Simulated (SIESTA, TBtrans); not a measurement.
# Transport through two Pb(100) faces with their outer planes 2.6 Å apart, first of a series

Aim: the trend of the conductance over a series that starts from two Pb(100) faces with their outer planes 2.6 Å apart. The current runs along the third cell vector; the first and last atoms are layers of the leads.

Calculated with SIESTA 5.4.2 and TBtrans 5.4.2; LDA, numerical atomic orbitals (SZP), PseudoDojo norm-conserving files converted to PSML; Green functions with half-infinite leads, in the first sound run; inputs show where later runs differ.

This is a report of a sequence of runs, with most program output left out.

## Step 1: Set-up

The cell holds 12 atoms: 12 Pb. Cell: a = 3.557 Å, b = 3.557 Å, c = 30.265 Å, α = 90.0°, β = 90.0°, γ = 90.0°. Regions: left electrode layer, 4 atoms (4 Pb); scattering region, 4 atoms (4 Pb); right electrode layer, 4 atoms (4 Pb). The structure's axis is c.

Coordinates:

```cif
data_structure
_symmetry_space_group_name_H-M 'P 1'
_symmetry_Int_Tables_number 1
_cell_length_a 3.5567
_cell_length_b 3.5567
_cell_length_c 30.2650
_cell_angle_alpha 90.000
_cell_angle_beta 90.000
_cell_angle_gamma 90.000
_cell_volume 382.87
loop_
_atom_site_label
_atom_site_type_symbol
_atom_site_fract_x
_atom_site_fract_y
_atom_site_fract_z
_atom_site_occupancy
Pb1 Pb 0.00000 0.00000 0.04155 1
Pb2 Pb 0.50000 0.50000 0.12465 1
Pb3 Pb 0.00000 0.00000 0.20775 1
Pb4 Pb 0.50000 0.50000 0.29085 1
Pb5 Pb 0.00000 0.00000 0.37395 1
Pb6 Pb 0.50000 0.50000 0.45705 1
Pb7 Pb 0.00000 0.00000 0.54295 1
Pb8 Pb 0.50000 0.50000 0.62605 1
Pb9 Pb 0.00000 0.00000 0.70915 1
Pb10 Pb 0.50000 0.50000 0.79225 1
Pb11 Pb 0.00000 0.00000 0.87535 1
Pb12 Pb 0.50000 0.50000 0.95845 1
```

## Step 2: Bulk run of the lead

The half-infinite leads enter through self-energies, which come from the Hamiltonian of one bulk principal layer. This run also gives the lead's Fermi level, to which the junction is matched.

Input file ELEC.fdf:

```
SystemLabel ELEC
NumberOfAtoms 4
NumberOfSpecies 1
%block ChemicalSpeciesLabel
  1 82 Pb
%endblock ChemicalSpeciesLabel
LatticeConstant 1.0 Ang
%block LatticeVectors
  3.556747 0.000000 0.000000
  0.000000 3.556747 0.000000
  0.000000 0.000000 10.060000
%endblock LatticeVectors
AtomicCoordinatesFormat Ang
%block AtomicCoordinatesAndAtomicSpecies
  0.000000 0.000000 1.257500 1
  1.778374 1.778374 3.772500 1
  0.000000 0.000000 6.287500 1
  1.778374 1.778374 8.802500 1
%endblock AtomicCoordinatesAndAtomicSpecies
XC.Functional LDA
XC.Authors PW92
PAO.BasisSize SZP
PAO.EnergyShift 0.01 Ry
PAO.SplitNorm 0.15
Mesh.Cutoff 250 Ry
ElectronicTemperature 300 K
Spin non-polarized
MaxSCFIterations 200
SCF.MustConverge true
SCF.DM.Tolerance 0.0001
SCF.H.Tolerance 0.001 eV
SCF.Mixer.Method Pulay
SCF.Mixer.Weight 0.05
SCF.Mixer.History 10
WriteMullikenPop 1
%block kgrid.MonkhorstPack
  8 0 0 0.0
  0 8 0 0.0
  0 0 10 0.0
%endblock kgrid.MonkhorstPack
Diag.ParallelOverK true
TS.HS.Save true
```

Command:

```console
$ OMP_NUM_THREADS=1 mpirun -n 2 siesta ELEC.fdf > s0.lead.out
```

The job ended after 8.2 s (2 MPI ranks of Arm Neoverse V2, shared host; peak memory 0.38 GiB).

This step gave:

* free energy: -7643.9549 eV
* Fermi energy: -3.541 eV
* orbitals: 56
* largest coupling past the next principal layer: 0 eV

SIESTA lists orbital radii in bohr. The longest on the lead's atoms, 7.55 bohr, is 4.00 Å, so two such orbitals overlap up to 7.99 Å; the nearest atoms of layers two apart are 12.82 Å apart. The projectors of the pseudopotentials let the Hamiltonian reach a little farther than the overlap.

A principal layer may touch only the next one. The stored Hamiltonian has no element past the next layer.

## Step 3: The junction at zero bias, case gap 2.6 Å

This step: LDA, numerical atomic orbitals (SZP), PseudoDojo norm-conserving files converted to PSML; periodic run of the junction (SIESTA 5.4.2).

The junction runs as a periodic cell, and its Hamiltonian is saved for the transmission.

Input file DEV.fdf:

```
SystemLabel DEV
NumberOfAtoms 12
NumberOfSpecies 1
%block ChemicalSpeciesLabel
  1 82 Pb
%endblock ChemicalSpeciesLabel
LatticeConstant 1.0 Ang
%block LatticeVectors
  3.556747 0.000000 0.000000
  0.000000 3.556747 0.000000
  0.000000 0.000000 30.265000
%endblock LatticeVectors
AtomicCoordinatesFormat Ang
%block AtomicCoordinatesAndAtomicSpecies
  0.000000 0.000000 1.257500 1
  1.778374 1.778374 3.772500 1
  0.000000 0.000000 6.287500 1
  1.778374 1.778374 8.802500 1
  0.000000 0.000000 11.317500 1
  1.778374 1.778374 13.832500 1
  0.000000 0.000000 16.432500 1
  1.778374 1.778374 18.947500 1
  0.000000 0.000000 21.462500 1
  1.778374 1.778374 23.977500 1
  0.000000 0.000000 26.492500 1
  1.778374 1.778374 29.007500 1
%endblock AtomicCoordinatesAndAtomicSpecies
XC.Functional LDA
XC.Authors PW92
PAO.BasisSize SZP
PAO.EnergyShift 0.01 Ry
PAO.SplitNorm 0.15
Mesh.Cutoff 250 Ry
ElectronicTemperature 300 K
Spin non-polarized
MaxSCFIterations 200
SCF.MustConverge true
SCF.DM.Tolerance 0.0001
SCF.H.Tolerance 0.001 eV
SCF.Mixer.Method Pulay
SCF.Mixer.Weight 0.05
SCF.Mixer.History 10
WriteMullikenPop 1
%block kgrid.MonkhorstPack
  8 0 0 0.0
  0 8 0 0.0
  0 0 2 0.0
%endblock kgrid.MonkhorstPack
%block TS.Elecs
  Left
  Right
%endblock TS.Elecs
%block TS.Elec.Left
  HS ELEC.TSHS
  chemical-potential Left
  semi-inf-direction -A3
  electrode-position 1
  bulk true
  Eta 0.0001 eV
  Out-of-core true
  tbt.Out-of-core false
%endblock TS.Elec.Left
%block TS.Elec.Right
  HS ELEC.TSHS
  chemical-potential Right
  semi-inf-direction +A3
  electrode-position end -1
  bulk true
  Eta 0.0001 eV
  Out-of-core true
  tbt.Out-of-core false
%endblock TS.Elec.Right
%block TS.ChemPots
  Left
  Right
%endblock TS.ChemPots
%block TS.ChemPot.Left
  mu V/2
  contour.eq
    begin
      C-Left
      T-Left
    end
%endblock TS.ChemPot.Left
%block TS.Contour.C-Left
  part circle
  from -40.0 eV + V/2 to -10 kT + V/2
  points 25
  method g-legendre
%endblock TS.Contour.C-Left
%block TS.Contour.T-Left
  part tail
  from prev to inf
  points 10
  method g-fermi
%endblock TS.Contour.T-Left
%block TS.ChemPot.Right
  mu -V/2
  contour.eq
    begin
      C-Right
      T-Right
    end
%endblock TS.ChemPot.Right
%block TS.Contour.C-Right
  part circle
  from -40.0 eV - V/2 to -10 kT - V/2
  points 25
  method g-legendre
%endblock TS.Contour.C-Right
%block TS.Contour.T-Right
  part tail
  from prev to inf
  points 10
  method g-fermi
%endblock TS.Contour.T-Right
TS.Elecs.Neglect.Principal true
TS.Contours.Eq.Pole 2.5 eV
%block TS.Contours.nEq
  neq
%endblock TS.Contours.nEq
%block TS.Contour.nEq.neq
  part line
  from -|V|/2 - 5 kT to |V|/2 + 5 kT
  delta 0.02 eV
  method mid-rule
%endblock TS.Contour.nEq.neq
Diag.ParallelOverK true
SaveElectrostaticPotential true
DM.UseSaveDM true
SolutionMethod diagon
TS.HS.Save true
```

Command:

```console
$ OMP_NUM_THREADS=1 mpirun -n 2 siesta DEV.fdf > s0.scf0.out
```

Wall time 30 s (2 MPI ranks); peak memory 0.52 GiB.

Numbers from this step:

```yaml
free_energy: -22931.8018 eV
fermi_energy: -3.533 eV
orbitals: 168
lead_step: -0.01165 eV
```

This run is periodic; the leads' self-energies come in only at the next step. Counted from each run's Fermi level, the end layer's on-site energies lie 0.012 eV from those of the bulk electrode, a small step on average.

## Step 4: T(E) at 0 V, case gap 2.6 Å

This step: LDA, numerical atomic orbitals (SZP), PseudoDojo norm-conserving files converted to PSML; Hamiltonian of the periodic cell between leads' self-energies (TBtrans 5.4.2).

T(E) comes from the Green function of the saved Hamiltonian with both leads attached, energy by energy.

Input file TBT.fdf:

```
TS.Voltage 0 eV
TBT.HS DEV.TSHS
%block TBT.k
  14 0 0 0.0
  0 14 0 0.0
  0 0 1 0.0
%endblock TBT.k
%block TBT.Contour.line
  from -1.02 eV to 1.02 eV
  delta 0.04 eV
  method mid-rule
%endblock TBT.Contour.line
TBT.T.Bulk true
TBT.DOS.Gf true
TBT.T.Eig 0
TBT.Elecs.Eta 0.0001 eV
%include DEV.fdf
```

Command:

```console
$ OMP_NUM_THREADS=1 mpirun -n 2 tbtrans TBT.fdf > s0.tbt0.out
```

Run time: 48 s. Hardware: 2 MPI ranks; peak memory 0.17 GiB.

Numbers from this step:

```
transmission at the Fermi level : 1.497
open channels of the lead       : 1.505
conductance                     : 1.496 G₀
conductance per area            : 9.16e14 S/m²
```

One spin. Table of transmission by energy, zero at the Fermi level:

energy (eV), transmission and a bar from the least value:
```
   -1.000       1.17 
   -0.960       1.17 
   -0.880       1.37 ##########
   -0.840       1.33 ########
   -0.800       1.33 ########
   -0.720       1.31 #######
   -0.680       1.31 #######
   -0.640       1.33 ########
   -0.560       1.41 ############
   -0.520       1.45 ##############
   -0.440       1.45 ##############
   -0.400       1.43 #############
   -0.360       1.43 #############
   -0.280       1.51 #################
   -0.240       1.43 #############
   -0.200       1.48 ################
   -0.160       1.53 ##################
   -0.120       1.49 ################
   -0.080       1.50 ################
   -0.040       1.50 ################
    0.000       1.50 ################
    0.040       1.50 ################
    0.080       1.50 ################
    0.120       1.46 ##############
    0.200       1.50 ################
    0.240       1.50 ################
    0.280       1.50 ################
    0.360       1.50 ################
    0.400       1.51 #################
    0.440       1.56 ###################
    0.520       1.62 #######################
    0.560       1.62 #######################
    0.640       1.70 ###########################
    0.680       1.70 ###########################
    0.720       1.74 #############################
    0.760       1.75 #############################
    0.800       1.74 ############################
    0.840       1.68 ##########################
    0.880       1.72 ###########################
    0.960       1.73 ############################
    1.000       1.77 ##############################
```

At the mean Fermi level; k in fractions of b1, b2. Transmission by k, the first 40 of 100 rows:

```csv
k1,k2,weight,t
-0.4286,0,0.0102,0.9998
-0.3571,0,0.0102,1.993
-0.2857,0,0.0102,1.993
-0.2143,0,0.0102,1.987
-0.1429,0,0.0102,0.9985
-0.07143,0,0.0102,1
0,0,0.005102,0.9999
0.5,0,0.005102,1.06e-8
-0.4286,0.07143,0.0102,0.9997
-0.3571,0.07143,0.0102,1.993
-0.2857,0.07143,0.0102,1.994
-0.2143,0.07143,0.0102,1.987
-0.1429,0.07143,0.0102,0.9984
-0.07143,0.07143,0.0102,0.9999
0,0.07143,0.0102,1
0.07143,0.07143,0.0102,0.9999
0.1429,0.07143,0.0102,0.9984
0.2143,0.07143,0.0102,1.987
0.2857,0.07143,0.0102,1.994
0.3571,0.07143,0.0102,1.993
0.4286,0.07143,0.0102,0.9997
0.5,0.07143,0.0102,8.00e-9
-0.4286,0.1429,0.0102,0.9982
-0.3571,0.1429,0.0102,1.994
-0.2857,0.1429,0.0102,1.993
-0.2143,0.1429,0.0102,1.983
-0.1429,0.1429,0.0102,0.9978
-0.07143,0.1429,0.0102,0.9984
0,0.1429,0.0102,0.9985
0.07143,0.1429,0.0102,0.9984
0.1429,0.1429,0.0102,0.9978
0.2143,0.1429,0.0102,1.983
0.2857,0.1429,0.0102,1.993
0.3571,0.1429,0.0102,1.994
0.4286,0.1429,0.0102,0.9982
0.5,0.1429,0.0102,3.72e-9
-0.4286,0.2143,0.0102,4.11e-8
-0.3571,0.2143,0.0102,1.978
-0.2857,0.2143,0.0102,1.983
-0.2143,0.2143,0.0102,1.976
```

Mulliken DOS an atom, one spin over height of the atomic layer and energy from the Fermi level.

Ten even steps from '0' (0.205 states/eV) to '9' (0.328 states/eV), each cell a mean:
```
5555
6776
7777
8998
8998
6666
5555
0110
0110
1221
2332
2332
5775
6886
4554
2332
3553
5665
0110
2442
4664
0110
```
Columns: height of the atomic layer (Å) from 11.3 to 18.9; rows upwards: energy from the Fermi level (eV) from -1 to 1.

One spin. The open channels of the lead by energy, zero at the Fermi level:

```csv
energy (eV),open channels of the lead
-1.000,1.18
-0.960,1.18
-0.880,1.38
-0.840,1.34
-0.800,1.34
-0.720,1.32
-0.680,1.32
-0.640,1.34
-0.560,1.42
-0.520,1.46
-0.440,1.46
-0.400,1.44
-0.360,1.44
-0.280,1.52
-0.240,1.46
-0.200,1.50
-0.120,1.50
-0.080,1.50
-0.040,1.50
0.000,1.50
0.040,1.50
0.080,1.50
0.120,1.46
0.200,1.50
0.240,1.50
0.280,1.50
0.360,1.50
0.400,1.53
0.440,1.58
0.520,1.64
0.560,1.64
0.640,1.72
0.680,1.72
0.720,1.76
0.800,1.76
0.840,1.70
0.880,1.74
0.960,1.74
1.000,1.78
```

One spin; device region. The density of states, device by energy, zero at the Fermi level; read off at these points:

energy (eV), density of states, device (states/eV) and a bar from the least value:
```
   -1.000       0.90 ##
   -0.920       0.91 ##
   -0.880       1.29 #########################
   -0.800       0.97 ######
   -0.720       0.90 ##
   -0.600       1.37 ##############################
   -0.520       1.07 ############
   -0.440       1.01 ########
   -0.320       0.97 ######
   -0.280       1.35 #############################
   -0.240       1.09 #############
   -0.160       1.24 ######################
   -0.040       0.96 #####
    0.000       0.95 #####
    0.040       0.95 #####
    0.160       0.94 ####
    0.240       0.88 #
    0.320       0.87 
    0.440       1.14 ################
    0.520       1.12 ###############
    0.600       1.35 #############################
    0.720       1.33 ############################
    0.800       1.20 ####################
    0.920       1.09 #############
    1.000       1.14 #################
```

The conductance is 1.50 G0. By hand: With G0 = 2e²/h = 77.48 µS, G = 1.50 × 77.48 µS = 116 µS, a resistance of 8.63 kΩ a cell. Per area that is a resistance of 0.00109 Ω µm².

## Step 5: The junction at zero bias, case gap 3.1 Å

This step: LDA, numerical atomic orbitals (SZP), PseudoDojo norm-conserving files converted to PSML; periodic run of the junction (SIESTA 5.4.2).

Changed here: gap 3.1 Å.

DEV.fdf, as its differences from that of step 3:

```diff
@@ -10,3 +10,3 @@
   0.000000 3.556747 0.000000
-  0.000000 0.000000 30.265000
+  0.000000 0.000000 30.765000
 %endblock LatticeVectors
@@ -20,8 +20,8 @@
   1.778374 1.778374 13.832500 1
-  0.000000 0.000000 16.432500 1
-  1.778374 1.778374 18.947500 1
-  0.000000 0.000000 21.462500 1
-  1.778374 1.778374 23.977500 1
-  0.000000 0.000000 26.492500 1
-  1.778374 1.778374 29.007500 1
+  0.000000 0.000000 16.932500 1
+  1.778374 1.778374 19.447500 1
+  0.000000 0.000000 21.962500 1
+  1.778374 1.778374 24.477500 1
+  0.000000 0.000000 26.992500 1
+  1.778374 1.778374 29.507500 1
 %endblock AtomicCoordinatesAndAtomicSpecies
```

Command:

```console
$ OMP_NUM_THREADS=1 mpirun -n 2 siesta DEV.fdf > s1.scf0.out
```

Wall time 30 s (2 MPI ranks); peak memory 0.53 GiB.

Counted from each run's Fermi level, the end layer's on-site energies lie 0.0068 eV from those of the bulk electrode, a small step on average.

## Step 6: T(E) at 0 V, case gap 3.1 Å

This step: LDA, numerical atomic orbitals (SZP), PseudoDojo norm-conserving files converted to PSML; Hamiltonian of the periodic cell between leads' self-energies (TBtrans 5.4.2).

TBT.fdf is that of step 4.

Command:

```console
$ OMP_NUM_THREADS=1 mpirun -n 2 tbtrans TBT.fdf > s1.tbt0.out
```

Elapsed: 49 s, on 2 MPI ranks; peak memory 0.18 GiB.

One spin. Table of transmission by energy, zero at the Fermi level:

energy (eV), transmission and a bar from the least value:
```
   -1.000       0.94 
   -0.920       0.99 ###
   -0.800       1.04 ######
   -0.720       1.03 ######
   -0.600       1.02 #####
   -0.520       1.10 ##########
   -0.440       1.10 ##########
   -0.320       1.13 ############
   -0.240       1.11 ##########
   -0.160       1.21 ################
   -0.040       1.23 ##################
    0.000       1.23 ##################
    0.040       1.24 ##################
    0.160       1.25 ###################
    0.240       1.26 ####################
    0.320       1.26 ####################
    0.440       1.24 ##################
    0.520       1.28 #####################
    0.600       1.31 #######################
    0.720       1.33 ########################
    0.800       1.33 ########################
    0.920       1.38 ###########################
    1.000       1.43 ##############################
```

The conductance is 1.23 G0, 18 % under that of the case gap 2.6 Å. Per area that is a resistance of 0.00132 Ω µm², or 0.239 fΩ m² once the contact resistance of the lead's 1.504 channels (thermal mean) is taken off.

## Step 7: The junction at zero bias, case gap 3.6 Å

This step: LDA, numerical atomic orbitals (SZP), PseudoDojo norm-conserving files converted to PSML; periodic run of the junction (SIESTA 5.4.2).

Changed here: gap 3.6 Å.

DEV.fdf, as its differences from that of step 5:

```diff
@@ -10,3 +10,3 @@
   0.000000 3.556747 0.000000
-  0.000000 0.000000 30.765000
+  0.000000 0.000000 31.265000
 %endblock LatticeVectors
@@ -20,8 +20,8 @@
   1.778374 1.778374 13.832500 1
-  0.000000 0.000000 16.932500 1
-  1.778374 1.778374 19.447500 1
-  0.000000 0.000000 21.962500 1
-  1.778374 1.778374 24.477500 1
-  0.000000 0.000000 26.992500 1
-  1.778374 1.778374 29.507500 1
+  0.000000 0.000000 17.432500 1
+  1.778374 1.778374 19.947500 1
+  0.000000 0.000000 22.462500 1
+  1.778374 1.778374 24.977500 1
+  0.000000 0.000000 27.492500 1
+  1.778374 1.778374 30.007500 1
 %endblock AtomicCoordinatesAndAtomicSpecies
```

Command:

```console
$ OMP_NUM_THREADS=1 mpirun -n 2 siesta DEV.fdf > s2.scf0.out
```

Run time: 31 s. Hardware: 2 MPI ranks; peak memory 0.52 GiB.

Counted from each run's Fermi level, the end layer's on-site energies lie 0.0055 eV from those of the bulk electrode, a small step on average.

## Step 8: Transmission at zero bias, case gap 3.6 Å

This step: LDA, numerical atomic orbitals (SZP), PseudoDojo norm-conserving files converted to PSML; Hamiltonian of the periodic cell between leads' self-energies (TBtrans 5.4.2).

TBT.fdf is that of step 6.

Command:

```console
$ OMP_NUM_THREADS=1 mpirun -n 2 tbtrans TBT.fdf > s2.tbt0.out
```

Elapsed: 48 s, on 2 MPI ranks; peak memory 0.19 GiB.

One spin. Table of transmission by energy, zero at the Fermi level:

```csv
energy (eV),transmission
-1.000,0.653
-0.960,0.659
-0.880,0.696
-0.840,0.679
-0.800,0.688
-0.720,0.699
-0.680,0.684
-0.640,0.679
-0.560,0.710
-0.520,0.717
-0.440,0.723
-0.400,0.730
-0.360,0.735
-0.280,0.767
-0.240,0.767
-0.200,0.781
-0.120,0.836
-0.080,0.863
-0.040,0.880
0.000,0.890
0.040,0.896
0.080,0.891
0.120,0.887
0.200,0.915
0.240,0.923
0.280,0.926
0.360,0.920
0.400,0.911
0.440,0.887
0.520,0.910
0.560,0.916
0.640,0.919
0.680,0.907
0.720,0.927
0.800,0.948
0.840,0.946
0.880,0.957
0.960,0.998
1.000,1.03
```

The conductance is 0.886 G0, 0.59 times that of the case gap 2.6 Å. Per area that is a resistance of 0.00184 Ω µm², or 0.757 fΩ m² once the contact resistance of the lead's 1.504 channels (thermal mean) is taken off.

## Step 9: Self-consistent junction, 0 V, case gap 4.1 Å

This step: LDA, numerical atomic orbitals (SZP), PseudoDojo norm-conserving files converted to PSML; periodic run of the junction (SIESTA 5.4.2).

Changed here: gap 4.1 Å.

DEV.fdf, as its differences from that of step 7:

```diff
@@ -10,3 +10,3 @@
   0.000000 3.556747 0.000000
-  0.000000 0.000000 31.265000
+  0.000000 0.000000 31.765000
 %endblock LatticeVectors
@@ -20,8 +20,8 @@
   1.778374 1.778374 13.832500 1
-  0.000000 0.000000 17.432500 1
-  1.778374 1.778374 19.947500 1
-  0.000000 0.000000 22.462500 1
-  1.778374 1.778374 24.977500 1
-  0.000000 0.000000 27.492500 1
-  1.778374 1.778374 30.007500 1
+  0.000000 0.000000 17.932500 1
+  1.778374 1.778374 20.447500 1
+  0.000000 0.000000 22.962500 1
+  1.778374 1.778374 25.477500 1
+  0.000000 0.000000 27.992500 1
+  1.778374 1.778374 30.507500 1
 %endblock AtomicCoordinatesAndAtomicSpecies
```

Command:

```console
$ OMP_NUM_THREADS=1 mpirun -n 2 siesta DEV.fdf > s3.scf0.out
```

The job ended after 30 s (2 MPI ranks; peak memory 0.53 GiB).

Counted from each run's Fermi level, the end layer's on-site energies lie 1.9e-4 eV from those of the bulk electrode, a small step on average.

(Part 1 of 2 ends here.)

[Logs are printed without paths, hosts, clocks, repeated set-up lines and the standing remarks that a program may print on its own settings, such as how far it seeks lower states.]

[Hosts, paths, dates, database ids (printed as entryN), source tags and the programs' standing remarks are cut or masked in the printed files.]
